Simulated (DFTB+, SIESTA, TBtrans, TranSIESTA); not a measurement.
# Green-function transport: 4,4′-bipyridine between two Au chains (relaxed at zero bias, lead layers held), part 3 of 5

Aim: how much does the transmission of 4,4′-bipyridine between two Au chains (relaxed at zero bias, lead layers held) hang on the level of theory, and what does each level cost? The current runs along the third cell vector; the first and last atoms are layers of the leads.

SIESTA 5.4.2, TranSIESTA 5.4.2, TBtrans 5.4.2, DFTB+ 25.1 and DFTB+ 25.1, with a numpy script; PBE, numerical atomic orbitals (DZP), PseudoDojo norm-conserving files converted to PSML; other levels are named step by step (the session's first sound run).

So far. Step 2 (Relaxation with the leads held): The path lists 9 of the run's 10 geometries; the energy of the last one is missing from the table. From the first geometry to the last the energy changes by -0.338 eV. Step 3 (The electrode): SIESTA lists orbital radii in bohr. The longest on the lead's atoms, 6.13 bohr, is 3.24 Å, so two such orbitals overlap up to 6.49 Å; the nearest atoms of layers two apart are 10.40 Å apart.

### Step 4. Self-consistent junction, 0 V, case PBE, DZP

This step: PBE, numerical atomic orbitals (DZP), PseudoDojo norm-conserving files converted to PSML; open system by non-equilibrium Green functions (TranSIESTA 5.4.2).

System of this step: 4,4′-bipyridine between two Au chains as built, then relaxed. The cell holds 30 atoms: 10 Au, 2 N, 8 H and 10 C. Its edges and angles: a = 10.335 Å, b = 9.000 Å, c = 34.528 Å, α = 90.0°, β = 90.0°, γ = 90.0°. Regions: left electrode layer, 3 atoms (3 Au); scattering region, 24 atoms (4 Au, 2 N, 8 H and 10 C); right electrode layer, 3 atoms (3 Au). Vacuum lies along a and b. The structure's axis is c.

The scattering region is made self-consistent with the leads attached; the density comes from a contour in the complex plane, and the charge is free to flow in or out.

The input, DEV.fdf:

```
SystemLabel DEV
NumberOfAtoms 30
NumberOfSpecies 4
%block ChemicalSpeciesLabel
  1 79 Au
  2 7 N
  3 1 H
  4 6 C
%endblock ChemicalSpeciesLabel
LatticeConstant 1.0 Ang
%block LatticeVectors
  10.335102 0.000000 0.000000
  0.000000 9.000000 0.000000
  0.000000 0.000000 34.528061
%endblock LatticeVectors
AtomicCoordinatesFormat Ang
%block AtomicCoordinatesAndAtomicSpecies
  5.167551 4.500000 1.300000 1
  5.167551 4.500000 3.900000 1
  5.167551 4.500000 6.500000 1
  5.167551 4.500000 9.098883 1
  5.167550 4.500000 11.614828 1
  5.167550 4.500010 13.694270 2
  7.027996 5.462335 13.773163 3
  3.307105 3.537682 13.773178 3
  6.214644 5.030663 14.390939 4
  4.120455 3.969371 14.390948 4
  6.256979 5.039214 15.792609 4
  4.078117 3.960846 15.792617 4
  7.113811 5.504686 16.321402 3
  3.221286 3.495380 16.321417 3
  5.167548 4.500037 16.524024 4
  5.167551 4.500038 18.004037 4
  7.113814 3.495384 18.206642 3
  3.221289 5.504691 18.206660 3
  6.256983 3.960849 18.735443 4
  4.078121 5.039218 18.735453 4
  6.214646 3.969373 20.137112 4
  4.120457 5.030665 20.137122 4
  7.027996 3.537684 20.754882 3
  3.307105 5.462338 20.754900 3
  5.167550 4.500011 20.833791 2
  5.167551 4.500000 22.913233 1
  5.167551 4.500000 25.429178 1
  5.167551 4.500000 28.028061 1
  5.167551 4.500000 30.628061 1
  5.167551 4.500000 33.228061 1
%endblock AtomicCoordinatesAndAtomicSpecies
XC.Functional GGA
XC.Authors PBE
PAO.BasisSize DZP
PAO.EnergyShift 0.01 Ry
PAO.SplitNorm 0.15
Mesh.Cutoff 300 Ry
ElectronicTemperature 300 K
Spin non-polarized
MaxSCFIterations 200
SCF.MustConverge true
SCF.DM.Tolerance 0.002
SCF.H.Tolerance 0.03 eV
TS.SCF.DM.Tolerance 0.0001
TS.SCF.H.Tolerance 2.205e-04 Ry
SCF.Mixer.Method Pulay
SCF.Mixer.Weight 0.1
SCF.Mixer.History 10
WriteMullikenPop 1
%block kgrid.MonkhorstPack
  1 0 0 0.0
  0 1 0 0.0
  0 0 5 0.0
%endblock kgrid.MonkhorstPack
%block TS.Elecs
  Left
  Right
%endblock TS.Elecs
%block TS.Elec.Left
  HS ELEC.TSHS
  DM-init bulk
  chemical-potential Left
  semi-inf-direction -A3
  electrode-position 1
  bulk true
  Eta 0.0001 eV
  Out-of-core true
  tbt.Out-of-core false
%endblock TS.Elec.Left
%block TS.Elec.Right
  HS ELEC.TSHS
  DM-init bulk
  chemical-potential Right
  semi-inf-direction +A3
  electrode-position end -1
  bulk true
  Eta 0.0001 eV
  Out-of-core true
  tbt.Out-of-core false
%endblock TS.Elec.Right
%block TS.ChemPots
  Left
  Right
%endblock TS.ChemPots
%block TS.ChemPot.Left
  mu V/2
  contour.eq
    begin
      C-Left
      T-Left
    end
%endblock TS.ChemPot.Left
%block TS.Contour.C-Left
  part circle
  from -130.0 eV + V/2 to -10 kT + V/2
  points 40
  method g-legendre
%endblock TS.Contour.C-Left
%block TS.Contour.T-Left
  part tail
  from prev to inf
  points 10
  method g-fermi
%endblock TS.Contour.T-Left
%block TS.ChemPot.Right
  mu -V/2
  contour.eq
    begin
      C-Right
      T-Right
    end
%endblock TS.ChemPot.Right
%block TS.Contour.C-Right
  part circle
  from -130.0 eV - V/2 to -10 kT - V/2
  points 40
  method g-legendre
%endblock TS.Contour.C-Right
%block TS.Contour.T-Right
  part tail
  from prev to inf
  points 10
  method g-fermi
%endblock TS.Contour.T-Right
TS.Elecs.Neglect.Principal true
TS.Contours.Eq.Pole 2.5 eV
%block TS.Contours.nEq
  neq
%endblock TS.Contours.nEq
%block TS.Contour.nEq.neq
  part line
  from -|V|/2 - 5 kT to |V|/2 + 5 kT
  delta 0.02 eV
  method mid-rule
%endblock TS.Contour.nEq.neq
SaveElectrostaticPotential true
DM.UseSaveDM true
SolutionMethod transiesta
TS.Voltage 0 eV
TS.SCF.dQ.Converge false
TS.Contours.nEq.Eta 0.005 eV
```

Command:

```
> OMP_NUM_THREADS=1 mpirun -n 2 siesta DEV.fdf > dzp.scf0.out
```

Log:

```text
[set-up: chosen lines alone; mixer, timer, moment and ruler lines and repeats of a warning are left out throughout]
                           *  WELCOME TO SIESTA  *
reinit: Reading from file DEV.fdf
reinit: System Label: DEV
Semicore shell(s) with  8 electrons included in the valence for Au
# WARNING: This information might be incomplete!
siesta: System type = chain
initatomlists: Number of atoms, orbitals, and projectors:     30   386   386
redata: Spin configuration                          = none
redata: Mesh Cutoff                                 =   300.0000 Ry
redata: Max. number of SCF Iter                     =      200
Total number of electrons:   248.000000
siesta: k-grid: Number of k-points = 3
ts: Voltage                                         =    0.0000 Volts
ts: Electronic temperature                          =  300.000000 K
ts: Solution method                                 =    BTD
ts:           >> Electrodes <<
ts: >> Left
ts:   Semi-infinite direction for electrode         = negative wrt. E3
ts:   Chemical shift                                =    0.000000 eV
ts:   Electronic temperature                        =  300.000000 K
ts:   Bulk H, S in electrode region                 =    T
ts: >> Right
ts:   Semi-infinite direction for electrode         = positive wrt. E3
ts:   Chemical shift                                =    0.000000 eV
ts:   Electronic temperature                        =  300.000000 K
ts:   Bulk H, S in electrode region                 =    T
ts:            >> Residual contour <<
ts:    Number of poles                              =   16
ts:          >> Equilibrium contour <<
 Left principal cell is perfect!
 Right principal cell is perfect!
Attempting to read DM, EDM from TSDE file... Failed...
Attempting to read DM from file... Failed...
transiesta: Initialization run using siesta
InitMesh: MESH = 108 x 96 x 360 = 3732480
InitMesh: Mesh cutoff (required, used) =   300.000   300.443 Ry
[...]
iscf     Eharris(eV)        E_KS(eV)     FreeEng(eV)     dDmax    Ef(eV) dHmax(eV)
   scf:    1   -41489.219206   -42238.889882   -42238.935172  2.854933 -1.789756 82.674915
   scf:    2   -42081.535523   -42475.965581   -42476.052704  1.295639 -0.536492 68.311853
   scf:    3   -42642.317259   -42599.523236   -42599.592721  0.523896 -3.020439 17.714638
   scf:    4   -42613.242060   -42606.804453   -42606.877354  0.276580 -3.734909 12.185313
   scf:    5   -42614.179292   -42613.489272   -42613.489466  1.158578 -5.102964  6.967362
   scf:    6   -42615.256339   -42614.483405   -42614.483619  0.092827 -5.145680  4.796503
   scf:    7   -42615.130930   -42615.082467   -42615.094664  0.167861 -5.057569  1.817671
   scf:    8   -42615.154021   -42615.217095   -42615.224585  0.126950 -5.050317  1.922407
   scf:    9   -42615.011841   -42615.197252   -42615.204347  0.056115 -5.110475  1.394595
   scf:   10   -42615.378686   -42615.361498   -42615.370414  0.090110 -5.144345  0.352773
   scf:   11   -42615.320414   -42615.350579   -42615.360359  0.033337 -5.159457  0.476297
   scf:   12   -42615.375795   -42615.365005   -42615.376072  0.012640 -5.154666  0.331299
   scf:   13   -42615.357736   -42615.363274   -42615.377921  0.014685 -5.140670  0.283805
   scf:   14   -42615.341903   -42615.360896   -42615.375419  0.030385 -5.133486  0.450442
   scf:   15   -42615.355658   -42615.369328   -42615.380241  0.016850 -5.146701  0.387288
   scf:   16   -42615.367056   -42615.371631   -42615.384242  0.009614 -5.146199  0.122498
   scf:   17   -42615.372439   -42615.372091   -42615.384689  0.001321 -5.146523  0.071154
   scf:   18   -42615.371985   -42615.372150   -42615.384900  0.001724 -5.147951  0.009624
SCF Convergence by DM+H criterion
max |DM_out - DM_in|         :     0.0017244199
max |H_out - H_in|      (eV) :     0.0096240365
SCF cycle converged after 18 iterations
[...]
*  WELCOME TO TRANSIESTA  *
[...]
transiesta: Initializing bulk DM in electrodes.
[...]
transiesta: Charge distribution, target =    248.00000
Total charge                  [Q]  :    247.88402
Device                        [D]  :    133.56766
Left                          [E1] :    56.55667
Left                 / device [C1] :     0.37984
Right                         [E2] :    56.55667
Right                / device [C2] :     0.37984
Other                         [O]  :      0.44333
Excess charge                [dQ]  : -1.15980E-01
ts-q:         D        E1        C1        E2        C2         dQ
ts-q:   133.709    56.557     0.408    56.557     0.408  0.808E-01
[...]
iscf     Eharris(eV)        E_KS(eV)     FreeEng(eV)     dDmax    Ef(eV) dHmax(eV)
ts-scf:    1   -50011.996060   -50009.488289   -50009.488289  0.063371 -5.147951  0.866246
ts-q:   133.588    56.557     0.406    56.557     0.406 -0.441E-01
ts-scf:    2   -50007.835609   -50008.711653   -50008.711653  0.034177 -5.147951  0.377938
ts-q:   133.513    56.557     0.403    56.557     0.403 -0.123E+00
ts-scf:    3   -50007.562125   -50008.169551   -50008.169551  0.023855 -5.147951  0.280139
ts-q:   133.532    56.557     0.400    56.557     0.400 -0.111E+00
ts-scf:    4   -50008.215174   -50008.189067   -50008.189067  0.011518 -5.147951  0.208614
ts-q:   133.479    56.557     0.400    56.557     0.400 -0.164E+00
ts-scf:    5   -50007.506804   -50007.871538   -50007.871538  0.018820 -5.147951  0.247008
ts-q:   133.526    56.557     0.398    56.557     0.398 -0.121E+00
ts-scf:    6   -50008.407128   -50008.125846   -50008.125846  0.019495 -5.147951  0.142691
ts-q:   133.523    56.557     0.401    56.557     0.401 -0.119E+00
ts-scf:    7   -50008.299736   -50008.212241   -50008.212241  0.004150 -5.147951  0.067203
ts-q:   133.510    56.557     0.401    56.557     0.401 -0.131E+00
ts-scf:    8   -50008.064508   -50008.143206   -50008.143206  0.004682 -5.147951  0.031551
ts-q:   133.512    56.557     0.401    56.557     0.401 -0.129E+00
ts-scf:    9   -50008.162568   -50008.152092   -50008.152092  0.000772 -5.147951  0.020350
ts-q:   133.514    56.557     0.401    56.557     0.401 -0.128E+00
ts-scf:   10   -50008.163480   -50008.157352   -50008.157352  0.000450 -5.147951  0.010841
ts-q:   133.515    56.557     0.401    56.557     0.401 -0.127E+00
ts-scf:   11   -50008.163860   -50008.160196   -50008.160196  0.000483 -5.147951  0.002910
ts-q:   133.515    56.557     0.401    56.557     0.401 -0.127E+00
ts-scf:   12   -50008.157866   -50008.159067   -50008.159067  0.000063 -5.147951  0.001429
SCF Convergence by DM+H criterion
max |DM_out - DM_in|         :     0.0000632657
max |H_out - H_in|      (eV) :     0.0014289640
     Q(TS) - Q(dev)          :    -0.1269855240
SCF cycle converged after 12 iterations
[...]
siesta: E_KS(eV) =           -42615.6435
[...]
Max    0.706812    constrained
[...]
Max    0.706812    constrained
[...]
transiesta: Charge distribution, target =    248.00000
Total charge                  [Q]  :    247.87301
Device                        [D]  :    133.51480
Left                          [E1] :    56.55667
Left                 / device [C1] :     0.40077
Right                         [E2] :    56.55667
Right                / device [C2] :     0.40077
Other                         [O]  :      0.44333
Excess charge                [dQ]  : -1.26986E-01
[...]
siesta: Final energy (eV):
siesta:  Band Struct. =   -7379.791157
siesta:       Kinetic =   13241.394804
siesta:       Hartree =   33983.056616
siesta:         Edftu =       0.000000
siesta:       Eso     =       0.000000
siesta:    Ext. field =       0.000000
siesta:         Exch. =   -7434.815278
siesta:         Corr. =    -468.970423
siesta:     Bulk bias =       0.000000
siesta:   Exch.-corr. =   -7903.785701
siesta:  Ion-electron =  -82595.077483
siesta:       Ion-ion =     658.768284
siesta:       Ekinion =       0.000000
siesta: D3 dispersion =       0.000000
siesta:         Total =  -42615.643481
ts:         E-dN  =       0.000000
ts:     Band Stru =   -3496.980309
ts:       Kinetic =    6253.604519
ts:      Ion-elec =  -82999.802785
ts:         Total =  -50008.159067
siesta:         Fermi =      -5.147951
siesta: Atomic forces (eV/Ang):
siesta:      1    0.000000    0.000000    0.002709
siesta:      2    0.000000    0.000000    0.029762
siesta:      3   -0.000001   -0.000001    0.328212
siesta:      4    0.000001    0.000001   -0.706812
siesta:      5   -0.000003   -0.000001    0.003096
siesta:      6    0.000010    0.000008   -0.061116
siesta:      7   -0.014696   -0.020174   -0.029782
siesta:      8    0.014736    0.020206   -0.029751
siesta:      9   -0.018482   -0.012051   -0.058884
siesta:     10    0.018427    0.012011   -0.058960
siesta:     11    0.001970   -0.005532    0.002301
siesta:     12   -0.001938    0.005552    0.002352
siesta:     13    0.007764   -0.030753   -0.041857
siesta:     14   -0.007769    0.030753   -0.041865
siesta:     15   -0.000025   -0.000021   -0.041119
siesta:     16   -0.000006    0.000008    0.041124
siesta:     17    0.007767    0.030751    0.041867
siesta:     18   -0.007753   -0.030759    0.041866
siesta:     19    0.001949    0.005537   -0.002340
siesta:     20   -0.001954   -0.005556   -0.002367
siesta:     21   -0.018456    0.012025    0.058983
siesta:     22    0.018426   -0.012013    0.058954
siesta:     23   -0.014735    0.020207    0.029749
siesta:     24    0.014730   -0.020194    0.029751
siesta:     25    0.000037   -0.000013    0.061099
siesta:     26    0.000000   -0.000001   -0.003097
siesta:     27    0.000000    0.000001    0.706811
siesta:     28    0.000000   -0.000001   -0.328212
siesta:     29   -0.000000    0.000000   -0.029762
siesta:     30   -0.000000    0.000000   -0.002709
siesta: ----------------------------------------
siesta:    Tot   -0.000002   -0.000010    0.000000
[...]
WARNING: BASIS_ENTHALPY and BASIS_HARRIS_ENTHALPY files are deprecated. They will be removed in future releases.
[...]
Mulliken Atomic Populations:
Atom #   charge [q] valence [e]  Species
     1    -0.000000   19.000000  Au
     2    -0.000034   19.000034  Au
     3     0.021312   18.978688  Au
     4    -0.154727   19.154727  Au
     5     0.034573   18.965427  Au
     6     0.202652    4.797348  N
     7    -0.185097    1.185097  H
     8    -0.185097    1.185097  H
     9     0.129177    3.870823  C
    10     0.129176    3.870824  C
    11     0.203791    3.796209  C
    12     0.203791    3.796209  C
    13    -0.211492    1.211492  H
    14    -0.211492    1.211492  H
    15     0.086960    3.913040  C
    16     0.086960    3.913040  C
    17    -0.211492    1.211492  H
    18    -0.211492    1.211492  H
    19     0.203791    3.796209  C
    20     0.203791    3.796209  C
    21     0.129176    3.870824  C
    22     0.129176    3.870824  C
    23    -0.185097    1.185097  H
    24    -0.185097    1.185097  H
    25     0.202652    4.797348  N
    26     0.034573   18.965427  Au
    27    -0.154727   19.154727  Au
    28     0.021312   18.978688  Au
    29    -0.000034   19.000034  Au
    30     0.000000   19.000000  Au
--------------------
 Total     0.126986
[...]
dhscf: Vacuum level (max, mean) =    0.093213   -0.584543 eV
[...]
Job completed
Job completed
```

It took 1.9 min on 2 MPI ranks of Intel Xeon Platinum 8175M at 2.50GHz (Skylake/Cascade Lake), shared host; peak memory 0.93 GiB.

This step gave:

```yaml
orbitals: 386
excess_charge_of_the_open_region: -0.127 e
```

The open region is not held to a fixed charge; it ends 0.13 electron under neutrality, which is much: levels can be shifted.

(Part 3 of 5 ends here.)

[Logs are printed without paths, hosts, clocks, repeated set-up lines and the standing remarks that a program may print on its own settings, such as how far it seeks lower states.]

[Hosts, paths, dates, database ids (printed as entryN), source tags and the programs' standing remarks are cut or masked in the printed files.]

[The hand estimate by Mott's formula is printed only where it lies within 25 % of the full integral.]
